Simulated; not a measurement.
**A ladder of settings on (5,5) carbon nanotube (60 atoms)**

Aim: see how far forces and energy of (5,5) carbon nanotube (60 atoms) move when the settings change, and what each change costs. A setting counts as converged where the r.m.s. difference of forces stays under 1 % of the r.m.s. force.

Main program and level: unnamed code; Kohn-Sham DFT, PBE+D3(BJ), PAW (set soft_2), plane waves.

**1. The starting structure**

The cell holds 60 atoms: 60 C. Its edges and angles: a = 15.633 Å, b = 15.744 Å, c = 7.295 Å, α = 90.0°, β = 90.0°, γ = 90.0°. It derives from C (graphene). Graphene sheet (a = 2.46 Å) rolled into a (5,5) tube of diameter 6.78 Å, 3 periods, 9 Å of vacuum; minimised with a classical potential (one cell length free). Vacuum lies along a and b. The structure repeats along c.

**2. Plane-wave single point**

The first run fixes the reference, at a cutoff of 420 eV.

File input.yaml:

```yaml
crystal:
  lattice:
    - [15.63316, 0.0, 0.0]
    - [0.0, 15.7442, 0.0]
    - [0.0, 0.0, 7.29523]
  atoms:
    - { symbol: C, position: [0.71132, 0.54462, 0.17248] }
    - { symbol: C, position: [0.69737, 0.58723, 0.00581] }
    - { symbol: C, position: [0.64454, 0.65942, 0.00581] }
    - { symbol: C, position: [0.60803, 0.68575, 0.17248] }
    - { symbol: C, position: [0.52256, 0.71333, 0.17248] }
    - { symbol: C, position: [0.47744, 0.71333, 0.33914] }
    - { symbol: C, position: [0.39197, 0.68575, 0.00581] }
    - { symbol: C, position: [0.35546, 0.65942, 0.17248] }
    - { symbol: C, position: [0.30263, 0.58723, 0.17248] }
    - { symbol: C, position: [0.28868, 0.54462, 0.33914] }
    - { symbol: C, position: [0.28868, 0.45538, 0.00581] }
    - { symbol: C, position: [0.30263, 0.41277, 0.17248] }
    - { symbol: C, position: [0.35546, 0.34058, 0.17248] }
    - { symbol: C, position: [0.39197, 0.31425, 0.33914] }
    - { symbol: C, position: [0.47744, 0.28667, 0.33914] }
    - { symbol: C, position: [0.52256, 0.28667, 0.17248] }
    - { symbol: C, position: [0.60803, 0.31425, 0.17248] }
    - { symbol: C, position: [0.64454, 0.34058, 0.33914] }
    - { symbol: C, position: [0.69737, 0.41277, 0.33914] }
    - { symbol: C, position: [0.71132, 0.45538, 0.17248] }
    - { symbol: C, position: [0.71132, 0.54462, 0.50581] }
    - { symbol: C, position: [0.69737, 0.58723, 0.33914] }
    - { symbol: C, position: [0.64454, 0.65942, 0.33914] }
    - { symbol: C, position: [0.60803, 0.68575, 0.50581] }
    - { symbol: C, position: [0.52256, 0.71333, 0.50581] }
    - { symbol: C, position: [0.47744, 0.71333, 0.67248] }
    - { symbol: C, position: [0.39197, 0.68575, 0.33914] }
    - { symbol: C, position: [0.35546, 0.65942, 0.50581] }
    - { symbol: C, position: [0.30263, 0.58723, 0.50581] }
    - { symbol: C, position: [0.28868, 0.54462, 0.67248] }
    - { symbol: C, position: [0.28868, 0.45538, 0.33914] }
    - { symbol: C, position: [0.30263, 0.41277, 0.50581] }
    - { symbol: C, position: [0.35546, 0.34058, 0.50581] }
    - { symbol: C, position: [0.39197, 0.31425, 0.67248] }
    - { symbol: C, position: [0.47744, 0.28667, 0.67248] }
    - { symbol: C, position: [0.52256, 0.28667, 0.50581] }
    - { symbol: C, position: [0.60803, 0.31425, 0.50581] }
    - { symbol: C, position: [0.64454, 0.34058, 0.67248] }
    - { symbol: C, position: [0.69737, 0.41277, 0.67248] }
    - { symbol: C, position: [0.71132, 0.45538, 0.50581] }
    - { symbol: C, position: [0.71132, 0.54462, 0.83914] }
    - { symbol: C, position: [0.69737, 0.58723, 0.67248] }
    - { symbol: C, position: [0.64454, 0.65942, 0.67248] }
    - { symbol: C, position: [0.60803, 0.68575, 0.83914] }
    - { symbol: C, position: [0.52256, 0.71333, 0.83914] }
    - { symbol: C, position: [0.47744, 0.71333, 0.00581] }
    - { symbol: C, position: [0.39197, 0.68575, 0.67248] }
    - { symbol: C, position: [0.35546, 0.65942, 0.83914] }
    - { symbol: C, position: [0.30263, 0.58723, 0.83914] }
    - { symbol: C, position: [0.28868, 0.54462, 0.00581] }
    - { symbol: C, position: [0.28868, 0.45538, 0.67248] }
    - { symbol: C, position: [0.30263, 0.41277, 0.83914] }
    - { symbol: C, position: [0.35546, 0.34058, 0.83914] }
    - { symbol: C, position: [0.39197, 0.31425, 0.00581] }
    - { symbol: C, position: [0.47744, 0.28667, 0.00581] }
    - { symbol: C, position: [0.52256, 0.28667, 0.83914] }
    - { symbol: C, position: [0.60803, 0.31425, 0.83914] }
    - { symbol: C, position: [0.64454, 0.34058, 0.00581] }
    - { symbol: C, position: [0.69737, 0.41277, 0.00581] }
    - { symbol: C, position: [0.71132, 0.45538, 0.83914] }
kpoints:
  mp_grid: { grid: [1, 1, 2] }
hamiltonian:
  xc: pbe
  dispersion: d3bj
scf:
  occupations: { method: fermi_dirac, width: 0.05 }
output:
  forces: true
  populations: true
  dos:
    method: { smearing: { sigma: 0.15 } }
    de: 0.1
    projected: { site_lists: { C: [C] } }
  eigenvalues: true
  write_density: true
  write_potential: true
  volumetric_format: npy
  elf: true
```

Command:

```sh
$ dft run input.yaml --threads 4 --pin off --max-ram 8192MiB --backend cpu --events-out ev --progress --plain --runs-dir out
```

Numbers of over 12 decimals in the logs are rounded to 6 here.

What it wrote:

```text
Warning: the atoms were moved onto the symmetric positions of the space group found under crystal.symmetry.tolerance 1.0e-5 (fractional; no operation is sought that the atoms, as they stand in a round, miss by more than twice it, and no atom is moved by as much as it), and the run uses the moved positions. [...]
Engine: dft, x86_64-unknown-linux-gnu
Pseudopotentials: kind: paw
Pseudopotential: C, paw, valence charge 4, recommended cutoff 420 eV (normal), C.paw
[... 5 lines on functional and potentials left out ...]
Crystal: 60 atoms, lattice volume = 1795.587 Å³
Basis set: ecut = 420 eV, 35053 PW (Γ), exchange–correlation on 216×216×100 points (8 copies of the dense FFT grid, shifted against one another)
Bands: 180, of which v1, the nominal top of the filled ones, is band 120 counted from 1 (119 counted from 0)
Symmetry: 24 space group operations
Space group: Pmma (ITA 51), of the structure as read, at distance tolerance 1.2e-4 Å
k-points: 2
[... 3 lines on functional and potentials left out ...]
Initial density: superposition of atomic densities (neutral atoms: chi_scale 0, normalization atom), corrected by the library's trained network
Initial wavefunctions: pseudopotential atomic-orbital guess
Functional: x = pbe(κ = 0.804, μ = 0.219515), c = pbe(β = 0.066725)
SCF iter   1: F=—  HF=-15050.519970 eV  |F-HF|=—  |Δ(HF+E_count)|=         —  Δρ=2.87e-3  dr2=1.34e-1  ethr=1.77e-3  ⟨swp⟩=11.0  Hψ=2234  notcnv=0  defer=68
preconditioner: auto → Resta (q_TF=auto, 1.951 Å⁻¹)  ε∞=1.9  [insulator: Δε(μ)=0.464 eV  Ē_g=14.427 eV  σ=0.050 eV  W_gap=0.98  n_scr=232 (ndim 8)  ℏωp=13.6 eV  f_vac=0.673  D(μ)=0.76/eV (n_scr^D=0)  ε∞_Penn≈1.9  vacuum switching on, ρ_ref=1.5e-2 e/Å³]
SCF iter   2: F=—  HF=-15050.548058 eV  |F-HF|=—  |Δ(HF+E_count)|=   2.81e-2  Δρ=1.38e-3  dr2=2.18e-2  ethr=5.56e-5  ⟨swp⟩=2.0  Hψ=564  notcnv=0  defer=93
SCF iter   3: F=—  HF=-15050.558372 eV  |F-HF|=—  |Δ(HF+E_count)|=   1.03e-2  Δρ=4.41e-4  dr2=2.76e-3  ethr=9.08e-6  ⟨swp⟩=2.5  Hψ=457  notcnv=0  defer=93
SCF iter   4: F=—  HF=-15050.562524 eV  |F-HF|=—  |Δ(HF+E_count)|=   4.15e-3  Δρ=4.91e-5  dr2=3.98e-5  ethr=1.15e-6  ⟨swp⟩=2.0  Hψ=414  notcnv=0  defer=93
SCF iter   5: F=—  HF=-15050.562809 eV  |F-HF|=—  |Δ(HF+E_count)|=   2.84e-4  Δρ=4.10e-5  dr2=1.54e-4  ethr=1.66e-8  ⟨swp⟩=3.0  Hψ=534  notcnv=0  defer=93
SCF iter   6: F=—  HF=-15050.562785 eV  |F-HF|=—  |Δ(HF+E_count)|=   2.36e-5  Δρ=4.15e-6  dr2=8.71e-7  ethr=1.66e-8  ⟨swp⟩=2.0  Hψ=414  notcnv=0  defer=93
SCF iter   7: F=-15050.562785 eV  HF=-15050.562785 eV  |F-HF|=4.80e-9  |Δ(HF+E_count)|=   8.25e-8  Δρ=9.95e-7  dr2=2.84e-8  ethr=4.17e-11  ⟨swp⟩=30.0  Hψ=4108  notcnv=0
SCF 1 converged in 7 iterations: F = -15050.562785 eV  dr2 = 2.84e-8
  greatest PAW one-centre occupation: 0.681 electrons in one spin orbital (limit 2), on the C atom at site 54 (counted from 0), in its partial waves of l = 0
WARN: The output density's exchange-correlation potential varies sharply where the density is thin. Do not read a vacuum level from v_tot or v_xc, or from such a field of the output density. On a cell that repeats whose density bears no net charge and no dipole along the vacuum's axis use v_es (v_loc + v_h of the components); [...]
SCF converged after 7 iterations
Free energy (F): -15050.562785 eV
Harris-Foulkes:  -15050.562785 eV  (|F-HF|=4.80e-9)
Internal energy: -15050.552673 eV  (E = F + TS)
E sigma→0 (E₀):  -15050.557729 eV
Entropy (-TS):   -0.010112 eV (-0.169 meV/atom)
Fermi energy:    -0.810566 eV
--- Per-component energies (eV) ---
  E_band       = -2459.637433
  E_kinetic    = 5527.018837
  E_local      = -72832.311942  (includes V_loc(G=0)·N_el)
  E_nonlocal   = 1656.447206
  E_hartree    = 33596.093276
  E_xc         = -2896.204930
  E_vxc        = -3586.527495  (∫ρ·V_xc dr)
  E_paw        = -5967.383205  (= ΣΔE_a)
  E_vpaw       = -416.412427  (= ΣTr[D̂ρ^β])
  E_aug_tail   = 0.000522  (compensation charges beyond the density's cutoff)
  E_ewald      = 25871.458147
  E_disp       = -5.670585  (pairwise vdW)
  E_smearing   = -0.010112  (= −TS)
  E_closure    = -0.000000  (closes the sum)
  Σ components = -15050.562785   (vs F -15050.562785, Δ=0.00e0)
--- Forces (eV/Å), atoms counted from 1 ---
  atom   1  C      0.38438692    -0.30571213    -0.00000000
  atom   2  C      0.13315502     0.47204185     0.00000000
  atom   3  C      0.48921386    -0.02029530     0.00000000
  atom   4  C     -0.16907738     0.46068417    -0.00000000
  atom   5  C      0.40980169     0.27159773     0.00000000
  atom   6  C     -0.40980169     0.27159773     0.00000000
  atom   7  C      0.16907738     0.46068417    -0.00000000
  atom   8  C     -0.48921386    -0.02029530     0.00000000
  atom   9  C     -0.13315502     0.47204185     0.00000000
  atom  10  C     -0.38438692    -0.30571213     0.00000000
  atom  11  C     -0.38438692     0.30571213     0.00000000
  atom  12  C     -0.13315502    -0.47204185     0.00000000
  atom  13  C     -0.48921386     0.02029530     0.00000000
  atom  14  C      0.16907738    -0.46068417     0.00000000
[...]
atom  59  C      0.13315502    -0.47204185     0.00000000
  atom  60  C      0.38438692     0.30571213     0.00000000
  max |Σ_I F_I| component: 9.44e-16 eV/Å
--- Band table (eV) ---
  k-point 0: bands = ["-21.0171", "-20.7418", "-20.7416", "-19.9352", [... 164 levels ...], "5.7351", "5.7351", "5.7414", "5.7414", "5.8186", "5.8186", "5.8186", "5.8227", "6.1617", "6.1733", "6.2022", "6.2022"]
  k-point 1: bands = ["-20.5108", "-20.5108", "-20.2375", "-20.2375", [... 164 levels ...], "5.7979", "5.7979", "5.8764", "5.8764", "6.0163", "6.0163", "6.0400", "6.0400", "6.1902", "6.1902", "6.2050", "6.2050"]
--- Löwdin populations: 60 sites ---
  site symbol       q [e]
     0      C      3.9570
     1      C      3.9570
     2      C      3.9571
[...]
59      C      3.9570
  spilling = 0.010741 (of n_electrons = 240.000000)
```

Run time: 18 s. Hardware: 4 threads of Intel Xeon Platinum 8488C (Sapphire Rapids), shared host; peak memory 3.4 GiB; 64 s of CPU time.

The program notes that positions were snapped to a detected symmetry and the exchange-correlation potential is rough where the density is thin.

Numbers from this run:

```
free energy                : -15050.5628 eV
free energy per atom       : -250.8427 eV/atom
SCF cycles                 : 7
r.m.s. force component     : 0.2833 eV/Å
longest force              : 0.4916 eV/Å
Fermi energy               : -0.8106 eV
spilling of the projection : 0.01074
```

The r.m.s. force component of 0.28 eV/Å sets the scale for the differences below.

**3. Functional r2SCAN+D3(BJ) (500 eV)**

The meta-GGA r2SCAN uses the kinetic energy density as well as the density and its gradient. Besides, the parameters of the dispersion term change with the functional and the cutoff goes from 420 to 500 eV.

This step: Kohn-Sham DFT, r2SCAN+D3(BJ), PAW (set soft_2), plane waves.

input.yaml, the sections that differ from step 2:

```yaml
hamiltonian:
  xc: r2scan
  dispersion: d3bj
output:
  forces: true
  populations: true
  dos:
    method: { smearing: { sigma: 0.1 } }
    de: 0.1
    projected: { site_lists: { C: [C] } }
  eigenvalues: true
# crystal, kpoints, scf: as in step 2
```

What it wrote:

```text
[...]
Warning: the engine holds no damping parameters fitted to this dispersion correction and functional, so the run takes those fitted to r2scan beside the three-body term, which d3bj leaves out (hamiltonian.dispersion, under Limitations)
[...]
Crystal: 60 atoms, lattice volume = 1795.587 Å³
Basis set: ecut = 500 eV, 45631 PW (Γ), exchange–correlation on 480×480×216 points (64 copies of the dense FFT grid, shifted against one another)
Bands: 180, of which v1, the nominal top of the filled ones, is band 120 counted from 1 (119 counted from 0)
Symmetry: 24 space group operations
[...]
k-points: 2
[...]
SCF iter   1: F=—  HF=-15088.280362 eV  |F-HF|=—  |Δ(HF+E_count)|=         —  Δρ=4.87e-3  dr2=2.23e-1  dr2_τ=1.33e1  ethr=1.77e-3  ⟨swp⟩=14.5  Hψ=2483  notcnv=0  defer=54
[...]
SCF iter   7: F=—  HF=-15089.605381 eV  |F-HF|=—  |Δ(HF+E_count)|=   1.54e-4  Δρ=1.03e-5  dr2=2.15e-6  dr2_τ=6.12e-8  ethr=4.06e-8  ⟨swp⟩=2.0  Hψ=353  notcnv=0  defer=107
SCF iter   8: F=-15089.605383 eV  HF=-15089.605383 eV  |F-HF|=1.67e-8  |Δ(HF+E_count)|=   1.92e-6  Δρ=2.24e-6  dr2=6.57e-8  dr2_τ=4.90e-9  ethr=4.17e-11  ⟨swp⟩=24.0  Hψ=2933  notcnv=0
SCF 1 converged in 8 iterations: F = -15089.605383 eV  dr2 = 6.57e-8
[...]
SCF converged after 8 iterations
Free energy (F): -15089.605383 eV
[...]
Internal energy: -15089.598023 eV  (E = F + TS)
E sigma→0 (E₀):  -15089.601703 eV
Entropy (-TS):   -0.007360 eV (-0.123 meV/atom)
Fermi energy:    -0.832780 eV
[...]
Σ components = -15089.605383   (vs F -15089.605383, Δ=0.00e0)
--- Forces (eV/Å), atoms counted from 1 ---
  atom   1  C      0.29913228    -0.34538543    -0.00000000
  atom   2  C      0.04108445     0.45392894    -0.00000000
  atom   3  C      0.44338860    -0.10243327     0.00000000
  atom   4  C     -0.23304813     0.39207208     0.00000000
[...]
atom  60  C      0.29913228     0.34538543     0.00000000
  max |Σ_I F_I| component: 8.33e-16 eV/Å
--- Band table (eV) ---
[...]
--- Löwdin populations: 60 sites ---
  site symbol       q [e]
     0      C      3.9563
     1      C      3.9563
     2      C      3.9563
[...]
59      C      3.9563
  spilling = 0.010920 (of n_electrons = 240.000000)
```

Wall time 39 s (4 threads); peak memory 6.4 GiB.

Notices of the run: dispersion damping borrowed.

Forces differ from the reference by 54 meV/Å r.m.s., 19 % of their size. It took 39 s and 8 cycles; the reference's time can't be set against it, since the two runs asked for unlike analyses.

**4. K-mesh 1×1×3**

Large cells are often run on few k-points; this run checks whether the reference had enough.

This step: Kohn-Sham DFT, PBE+D3(BJ), PAW (set soft_2), plane waves.

Edit input.yaml of step 3 so:

```diff
@@ -8,5 +8,5 @@
 kpoints:
-  mp_grid: { grid: [1, 1, 2] }
+  mp_grid: { grid: [1, 1, 3] }
 hamiltonian:
-  xc: r2scan
+  xc: pbe
   dispersion: d3bj
```

What it wrote:

```text
[...]
Crystal: 60 atoms, lattice volume = 1795.587 Å³
Basis set: ecut = 420 eV, 35053 PW (Γ), exchange–correlation on 216×216×100 points (8 copies of the dense FFT grid, shifted against one another)
Bands: 180, of which v1, the nominal top of the filled ones, is band 120 counted from 1 (119 counted from 0)
Symmetry: 24 space group operations
[...]
k-points: 2 of 3
[...]
SCF iter   1: F=—  HF=-15050.803816 eV  |F-HF|=—  |Δ(HF+E_count)|=         —  Δρ=2.90e-3  dr2=1.39e-1  ethr=1.77e-3  ⟨swp⟩=10.5  Hψ=2045  notcnv=0  defer=79
[...]
SCF iter   7: F=—  HF=-15050.850390 eV  |F-HF|=—  |Δ(HF+E_count)|=   1.07e-6  Δρ=2.67e-6  dr2=1.65e-7  ethr=2.29e-9  ⟨swp⟩=2.0  Hψ=406  notcnv=0  defer=95
SCF iter   8: F=-15050.850390 eV  HF=-15050.850390 eV  |F-HF|=2.46e-8  |Δ(HF+E_count)|=   6.43e-9  Δρ=9.74e-7  dr2=2.92e-8  ethr=4.17e-11  ⟨swp⟩=26.5  Hψ=3160  notcnv=0
SCF 1 converged in 8 iterations: F = -15050.850390 eV  dr2 = 2.92e-8
[...]
SCF converged after 8 iterations
Free energy (F): -15050.850390 eV
[...]
Internal energy: -15050.843769 eV  (E = F + TS)
E sigma→0 (E₀):  -15050.847079 eV
Entropy (-TS):   -0.006621 eV (-0.110 meV/atom)
Fermi energy:    -0.811852 eV
[...]
Σ components = -15050.850390   (vs F -15050.850390, Δ=0.00e0)
--- Forces (eV/Å), atoms counted from 1 ---
  atom   1  C      0.37475776    -0.17634124     0.00000000
  atom   2  C      0.20144024     0.36162196     0.00000000
  atom   3  C      0.40525661     0.07875066     0.00000000
  atom   4  C     -0.04903160     0.41149463    -0.00000000
[...]
atom  60  C      0.37475776     0.17634124     0.00000000
  max |Σ_I F_I| component: 7.22e-16 eV/Å
--- Band table (eV) ---
[...]
--- Löwdin populations: 60 sites ---
  site symbol       q [e]
     0      C      3.9571
     1      C      3.9571
     2      C      3.9571
[...]
59      C      3.9571
  spilling = 0.010737 (of n_electrons = 240.000000)
```

Run time: 23 s. Hardware: 4 threads; peak memory 3.7 GiB; 89 s of CPU time.

Forces differ from the reference by 75 meV/Å r.m.s., 26 % of their size, far over a tolerance of 1 %; the energy by -4.8 meV/atom. This is the tighter run, so the reference isn't converged in this setting (nor is this run shown to be).

**5. Cutoff 600 eV**

A higher cutoff tests whether the basis of the reference is converged. It goes from 420 to 600 eV.

input.yaml, the sections that differ from step 4:

```yaml
kpoints:
  mp_grid: { grid: [1, 1, 2] }
output:
  forces: true
  populations: true
  dos:
    method: { smearing: { sigma: 0.08 } }
    de: 0.1
    projected: { site_lists: { C: [C] } }
  eigenvalues: true
basis:
  ecutwfc: "600 eV"
# crystal, hamiltonian, scf: as in step 4
```

What it wrote:

```text
[...]
Crystal: 60 atoms, lattice volume = 1795.587 Å³
Basis set: ecut = 600 eV, 59965 PW (Γ), exchange–correlation on 250×256×120 points (8 copies of the dense FFT grid, shifted against one another)
Bands: 180, of which v1, the nominal top of the filled ones, is band 120 counted from 1 (119 counted from 0)
Symmetry: 24 space group operations
[...]
k-points: 2
[...]
SCF iter   1: F=—  HF=-15050.708108 eV  |F-HF|=—  |Δ(HF+E_count)|=         —  Δρ=2.90e-3  dr2=1.35e-1  ethr=1.77e-3  ⟨swp⟩=13.5  Hψ=2451  notcnv=0  defer=50
[...]
SCF iter   7: F=—  HF=-15050.750265 eV  |F-HF|=—  |Δ(HF+E_count)|=   5.19e-7  Δρ=2.29e-6  dr2=1.04e-7  ethr=1.17e-9  ⟨swp⟩=2.0  Hψ=440  notcnv=0  defer=94
SCF iter   8: F=-15050.750265 eV  HF=-15050.750265 eV  |F-HF|=1.06e-8  |Δ(HF+E_count)|=   8.00e-9  Δρ=7.71e-7  dr2=1.34e-8  ethr=4.17e-11  ⟨swp⟩=22.5  Hψ=2723  notcnv=0
SCF 1 converged in 8 iterations: F = -15050.750265 eV  dr2 = 1.34e-8
[...]
SCF converged after 8 iterations
Free energy (F): -15050.750265 eV
[...]
Internal energy: -15050.740150 eV  (E = F + TS)
E sigma→0 (E₀):  -15050.745207 eV
Entropy (-TS):   -0.010115 eV (-0.169 meV/atom)
Fermi energy:    -0.810668 eV
[...]
Σ components = -15050.750265   (vs F -15050.750265, Δ=0.00e0)
--- Forces (eV/Å), atoms counted from 1 ---
  atom   1  C      0.38431608    -0.30563962     0.00000000
  atom   2  C      0.13323535     0.47188191     0.00000000
  atom   3  C      0.48893704    -0.02027111    -0.00000000
  atom   4  C     -0.16899959     0.46065049    -0.00000000
[...]
atom  60  C      0.38431608     0.30563962     0.00000000
  max |Σ_I F_I| component: 2.33e-15 eV/Å
--- Band table (eV) ---
[...]
--- Löwdin populations: 60 sites ---
  site symbol       q [e]
     0      C      3.9571
     1      C      3.9571
     2      C      3.9571
[...]
59      C      3.9571
  spilling = 0.010731 (of n_electrons = 240.000000)
```

The job ended after 28 s (4 threads; peak memory 5.6 GiB; 1.7 min of CPU time).

Forces differ from the reference by 0.097 meV/Å r.m.s., 0.034 % of their size, well within a tolerance of 1 %; the energy by -3.1 meV/atom. It took 28 s and 8 cycles; the reference's time can't be set against it, since the two runs asked for unlike analyses.

(Part 1 of 3 ends here.)

[Logs are printed without paths, hosts, clocks, repeated set-up lines and the standing remarks that a program may print on its own settings, such as how far it seeks lower states.]

[Hosts, paths, dates, database ids (printed as entryN), source tags and the programs' standing remarks are cut or masked in the printed files.]
